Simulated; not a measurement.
## A failed many-body run on WO2 (2H monolayer)

A first try at the G0W0 gap of WO2 (2H monolayer), what the program said, and an input that works.

Program: an electronic-structure code. Level of theory: G0W0 on PBEsol, plane waves, PAW; PAW set soft_1. Results are calculated unless marked as measured.

**1. Starting point**

The cell holds 3 atoms: 1 W and 2 O. Cell: a = 2.808 Å, b = 2.808 Å, c = 28.100 Å, α = 90.0°, β = 90.0°, γ = 120.0°. Vacuum lies along c.

The structure was relaxed with PBEsol. The runs that relaxed it are not among those shown. Spin-orbit coupling is left out unless a step names it. The Coulomb interaction is cut off across the vacuum.

**2. First try**

File input.yaml:

```yaml
crystal:
  lattice:
    - [2.8079840141, 0.0, 0.0]
    - [-1.4039920071, 2.4317854897, 0.0]
    - [0.0, 0.0, 28.1]
  atoms:
    - { symbol: W, position: [0.3333333333, 0.6666666667, 0.5] }
    - { symbol: O, position: [0.6666666667, 0.3333333333, 0.543690874] }
    - { symbol: O, position: [0.6666666667, 0.3333333333, 0.456309126] }
  periodic: [true, true, false]
kpoints:
  mp_grid: { grid: [1, 1, 1] }
hamiltonian:
  xc: pbesol
  pseudopotentials: { kind: paw, paw: { folder: soft_1 }, xc_functional: pbe }
scf:
  occupations: { method: fixed }
gw:
  n_empty_bands: 202
  ecut_chi: 60
  qp_bands: [v2, c2]
  qp_kpoints: band_edges
  screening: { model: contour_deformation }
```

Started as:

```console
> dft run input.yaml --threads 4 --pin off --max-ram 17510MiB --backend cpu --events-out ev --progress --plain --runs-dir out
```

Numbers of over 12 decimals in the logs are rounded to 6 here.

Log:

```text
Engine: dft, aarch64-unknown-linux-gnu
Pseudopotentials: kind: paw
Pseudopotential: W, paw, valence charge 14, recommended cutoff 420 eV (normal), soft_1/W.paw
Pseudopotential: O, paw, valence charge 6, recommended cutoff 420 eV (normal), soft_1/O.paw
Functional definition: PBEsol
  exchange = pbesol_x
  correlation = pbesol_c
Crystal: 3 atoms, lattice volume = 191.878 Å³
Basis set: ecut = 420 eV, 3777 PW (Γ)
Bands: 17, of which v1, the nominal top of the filled ones, is band 13 counted from 1 (12 counted from 0)
Symmetry: 12 space group operations
Space group: P-6m2 (ITA 187), of the structure as read, at distance tolerance 5.8e-5 Å
k-points: 1
Non-local potential: W, projectors of the file, l = 0: 3, l = 1: 2, l = 2: 2, l = 3: 1
Non-local potential: O, projectors of the file, l = 0: 2, l = 1: 2, l = 2: 1
PAW form: soft (Blöchl's): semilocal exchange-correlation on the pseudo side does not see the compensation charge
PAW frozen core: W, regenerated for the run's functional, and the local potential with it (the file was generated under x = pbe(κ = 0.804, μ = 0.219515), c = pbe(β = 0.066725))
PAW frozen core: O, regenerated for the run's functional, and the local potential with it (the file was generated under x = pbe(κ = 0.804, μ = 0.219515), c = pbe(β = 0.066725))
PAW one-centre angular grid: W, 590 points (default); XC on 64 Gauss nodes
PAW one-centre angular grid: O, 110 points (default); XC on 64 Gauss nodes
Initial density: superposition of atomic densities (neutral atoms: chi_scale 0, normalization atom)
Initial wavefunctions: pseudopotential atomic-orbital guess
Functional: x = pbesol(κ = 0.804, μ = 0.123457), c = pbesol(β = 0.046)
SCF iter   1: F=—  HF=-11376.049405 eV  |F-HF|=—  |Δ(HF+E_count)|=         —  Δρ=8.15e-2  dr2=1.10e1  ethr=3.10e-3  ⟨swp⟩=7.0  Hψ=117  notcnv=0  defer=2
preconditioner: auto → none  [insulator: Δε(μ)=1.940 eV  Ē_g=11.849 eV  n_scr=16 (ndim 8)  ℏωp=11.4 eV  f_vac=0.795  ε∞_Penn≈1.9]
SCF iter   2: F=—  HF=-11376.857176 eV  |F-HF|=—  |Δ(HF+E_count)|=   8.08e-1  Δρ=1.05e-1  dr2=2.35e1  ethr=3.10e-3  ⟨swp⟩=5.0  Hψ=70  notcnv=0  defer=1
SCF iter   3: F=—  HF=-11373.513937 eV  |F-HF|=—  |Δ(HF+E_count)|=    3.34e0  Δρ=2.06e-2  dr2=3.80e-1  ethr=3.10e-3  ⟨swp⟩=4.0  Hψ=53  notcnv=0  defer=2
SCF iter   4: F=—  HF=-11373.524049 eV  |F-HF|=—  |Δ(HF+E_count)|=   1.01e-2  Δρ=1.02e-2  dr2=9.34e-2  ethr=1.46e-3  ⟨swp⟩=3.0  Hψ=36  notcnv=0  defer=2
SCF iter   5: F=—  HF=-11373.548381 eV  |F-HF|=—  |Δ(HF+E_count)|=   2.43e-2  Δρ=1.40e-3  dr2=2.30e-3  ethr=3.59e-4  ⟨swp⟩=3.0  Hψ=36  notcnv=0  defer=2
SCF iter   6: F=—  HF=-11373.550289 eV  |F-HF|=—  |Δ(HF+E_count)|=   1.91e-3  Δρ=1.26e-3  dr2=2.56e-3  ethr=8.86e-6  ⟨swp⟩=3.0  Hψ=43  notcnv=0  defer=2
SCF iter   7: F=—  HF=-11373.549388 eV  |F-HF|=—  |Δ(HF+E_count)|=   9.01e-4  Δρ=2.13e-4  dr2=3.10e-5  ethr=8.86e-6  ⟨swp⟩=3.0  Hψ=35  notcnv=0  defer=2
SCF iter   8: F=—  HF=-11373.549415 eV  |F-HF|=—  |Δ(HF+E_count)|=   2.73e-5  Δρ=7.93e-5  dr2=4.75e-6  ethr=1.19e-7  ⟨swp⟩=3.0  Hψ=38  notcnv=0  defer=2
SCF iter   9: F=—  HF=-11373.549414 eV  |F-HF|=—  |Δ(HF+E_count)|=   1.23e-6  Δρ=2.40e-5  dr2=6.09e-7  ethr=1.83e-8  ⟨swp⟩=3.0  Hψ=35  notcnv=0  defer=2
SCF iter  10: F=-11373.549414 eV  HF=-11373.549414 eV  |F-HF|=3.29e-9  |Δ(HF+E_count)|=   1.48e-7  Δρ=2.32e-6  dr2=5.94e-9  ethr=3.85e-10  ⟨swp⟩=10.0  Hψ=92  notcnv=0
SCF 1 converged in 10 iterations: F = -11373.549414 eV  dr2 = 5.94e-9
[...]
NSCF: frozen V_eff on 1 k-points
G₀W₀ screening: q 1/1
G₀W₀ self-energy: k 1/1
NSCF: frozen V_eff on 1 k-points
NSCF: frozen V_eff on 1 k-points
SCF converged after 10 iterations
Free energy (F): -11373.549414 eV
Harris-Foulkes:  -11373.549414 eV  (|F-HF|=3.29e-9)
Internal energy: -11373.549414 eV  (E = F + TS)
E sigma→0 (E₀):  -11373.549414 eV
Fermi energy:    -6.668758 eV
--- Per-component energies (eV) ---
  E_band       = -706.955059
  E_kinetic    = 768.885386
  E_local      = -54344.056368  (includes V_loc(G=0)·N_el)
  E_nonlocal   = 86.937721
  E_hartree    = 26722.686428
  E_xc         = -405.853579
  E_vxc        = -410.474521  (∫ρ·V_xc dr)
  E_paw        = -8767.510293  (= ΣΔE_a)
  E_vpaw       = -253.626550  (= ΣTr[D̂ρ^β])
  E_aug_tail   = 0.001792  (compensation charges beyond the density's cutoff)
  E_ewald      = 24565.067065
  E_core_change = 0.292434  (= ΣΔE_core)
  E_smearing   = -0.000000  (= −TS)
  E_closure    = -0.000000  (closes the sum)
  Σ components = -11373.549414   (vs F -11373.549414, Δ=0.00e0)
--- Band table (eV) ---
  k-point 0: bands = [... 9 lower, -11.6412, -11.6412, -10.4558, -6.6688, -4.7712, -4.7712, -3.9037, -3.6380]
--- G₀W₀: contour deformation, 6 samples at zero and on the imaginary axis and 1 off it, 1 q-point, 202 empty bands' worth ---
  eigenvalues of the whole cell's RPA ε∞ on this k-mesh (on a slab, of 1 + 4πα/V) = 1.1442, 9.4037, 9.4037; static W/v taken at q = 0 is 0.238664
  bands read: the sum over 215 bands ends inside a degenerate multiplet in 1 slot, whose members it reads at an even weight; the widest, k=0: bands 215 to 216 (counted from 1) at 1/2 each
  gw.qp_kpoints: band_edges: 1 of 1 stored k-point solved, in 1 pass; an edge of the gap read off the rows below is read off those points alone
    ik  band        ε_KS         Σx   Σc(E_QP)       V_xc       Z   E_QP_lin       E_QP  E_QP is
     0    12    -10.4558   -24.9470     6.7869   -19.7653  0.6463    -8.9175    -8.8506  root
     0    13     -6.6688   -23.4245     5.0204   -20.5134  0.6863    -4.6471    -4.5595  root
     0    14     -4.7712   -18.9965    -4.8440   -22.3942  0.6829    -6.1677    -6.2176  root
     0    15     -4.7712   -18.9965    -4.8440   -22.3942  0.6829    -6.1677    -6.2176  root
```

Elapsed: 4.7 s, on 4 threads of Arm Neoverse N1, shared host; peak memory 0.4 GiB.

**What went wrong?**

The run ended normally, though the input holds a fault or crude settings.

The fault: one k-point. One point can't sample the density or the screening of a small cell, and the band edges may lie elsewhere in the zone.

It printed a gap of -1.66 eV, which is an artefact of the settings.

**3. A better input**

G0W0 replaces the xc potential by the self-energy, built once from these orbitals. Only a window of levels is corrected, while the sums run over the empty bands that the input names. This step takes PAW set soft_1 files.

input.yaml, as its differences from that of step 2:

```diff
@@ -11,3 +11,3 @@
 kpoints:
-  mp_grid: { grid: [1, 1, 1] }
+  mp_grid: { grid: [3, 3, 1] }
 hamiltonian:
@@ -18,4 +18,4 @@
 gw:
-  n_empty_bands: 202
-  ecut_chi: 60
+  n_empty_bands: 172
+  ecut_chi: 54.0
   qp_bands: [v2, c2]
```

Log:

```text
[...]
Crystal: 3 atoms, lattice volume = 191.878 Å³
Basis set: ecut = 420 eV, 3777 PW (Γ)
Bands: 17, of which v1, the nominal top of the filled ones, is band 13 counted from 1 (12 counted from 0)
[... 1 set-up line as in the run before ...]
[...]
k-points: 3 of 9 (time reversal used)
[...]
SCF iter   1: F=—  HF=-11382.238331 eV  |F-HF|=—  |Δ(HF+E_count)|=         —  Δρ=6.71e-2  dr2=9.29e0  ethr=3.10e-3  ⟨swp⟩=7.0  Hψ=350  notcnv=0  defer=3
[...]
SCF iter   9: F=-11380.119824 eV  HF=-11380.119824 eV  |F-HF|=4.11e-8  |Δ(HF+E_count)|=   3.70e-7  Δρ=5.12e-6  dr2=4.72e-8  ethr=3.85e-10  ⟨swp⟩=10.3  Hψ=316  notcnv=0
SCF 1 converged in 9 iterations: F = -11380.119824 eV  dr2 = 4.72e-8
[...]
NSCF: frozen V_eff on 3 k-points
G₀W₀ screening: q 1/3
[... further progress lines ...]
[...]
SCF converged after 9 iterations
Free energy (F): -11380.119824 eV
[...]
0    12    -10.0150   -25.2458     5.3623   -19.6203  0.6895   -10.2810   -10.2782  root
     0    13     -6.3755   -22.6760     2.3276   -20.4721  0.7208    -6.2523    -6.2519  root
     0    14     -4.4109   -17.8531    -3.6816   -22.5595  0.7169    -3.3346    -3.3861  root
     0    15     -4.4109   -17.8531    -3.6816   -22.5595  0.7169    -3.3346    -3.3861  root
     1    12     -9.8707   -26.1870     5.3110   -20.6909  0.6904   -10.0575   -10.0558  root
     1    13     -8.3320   -22.1487     2.4459   -19.7605  0.7160    -8.2744    -8.2743  root
     1    14     -3.3972   -17.5139    -4.6107   -23.1886  0.7126    -2.2663    -2.3331  root
     1    15     -3.2630   -17.6814    -4.2023   -22.8649  0.7036    -2.2234    -2.2818  root
     2    12    -10.3899   -26.6051     5.4425   -20.9673  0.6789   -10.5869   -10.5853  root
     2    13     -7.9846   -22.5162     2.2134   -20.4670  0.7212    -7.8211    -7.8203  root
     2    14     -4.9473   -16.7817    -4.0860   -21.8532  0.7196    -3.9092    -3.9618  root
     2    15     -1.7782   -17.2052    -5.7597   -24.0743  0.6285    -0.6689    -0.6689  root
[key lines of the parts left out:]
Fermi energy:    -6.375538 eV
```

Elapsed: 15 s, on 4 threads; peak memory 0.85 GiB.

This step gave:

| Property | Result |
| --- | --- |
| bands summed | 185 |
| plane waves in the screening matrix | 183 |
| q-points in the mesh | 9 |
| G0W0 gap on the mesh | 2.290 eV |
| k of the valence top | 0, 0, 0 |
| k of the conduction bottom | 0.3333, 0.3333, 0 |
| starting gap on the mesh | 1.428 eV |
| Z at the valence top | 0.7208 |
| Z at the conduction bottom | 0.7196 |
| least direct G0W0 gap on the computed points | 2.866 eV |

The gap on the mesh goes from 1.43 eV to 2.29 eV, a correction of +0.86 eV. Between the two edge states, bare exchange in place of the xc potential would open the gap by 7.28 eV, and correlation takes back 6.41 eV.

**4. Outcome**

- first try: converged after 4.7 s
- better run: G0W0 gap on the mesh 2.29 eV (3×3×1 mesh, 172 empty bands, screening to 54 eV, PAW set soft_1 files)

What this shows: The second run differs in: mesh, empty bands and screening cutoff (eV). Bands and cutoff are finite, so the gap is not at the basis limit. The miss can reach some tenths of an eV and take either sign; the mesh is an error of its own. Mesh or cutoff lie under what a gap needs, so these runs test behaviour and cost; their gaps are not to be quoted. The mesh in the plane is coarse for a sheet; gap and any exciton binding can still move on denser ones. The many-body steps are scalar-relativistic: spin-orbit coupling is not in them.

[Paths, hosts, dates, memory and timing lines, banners, echoed tables and standing remarks are left out of the program output.]

[Logs are printed without paths, hosts, clocks, repeated set-up lines and the standing remarks that a program may print on its own settings, such as how far it seeks lower states.]

[Runs of the session that timed out or met a known fault of the program may be left out.]

[Cells called generated may have been cut or substituted from an entry of the Crystallography Open Database or the Materials Project.]

[Hosts, paths, dates, database ids (printed as entryN), source tags and the programs' standing remarks are cut or masked in the printed files.]
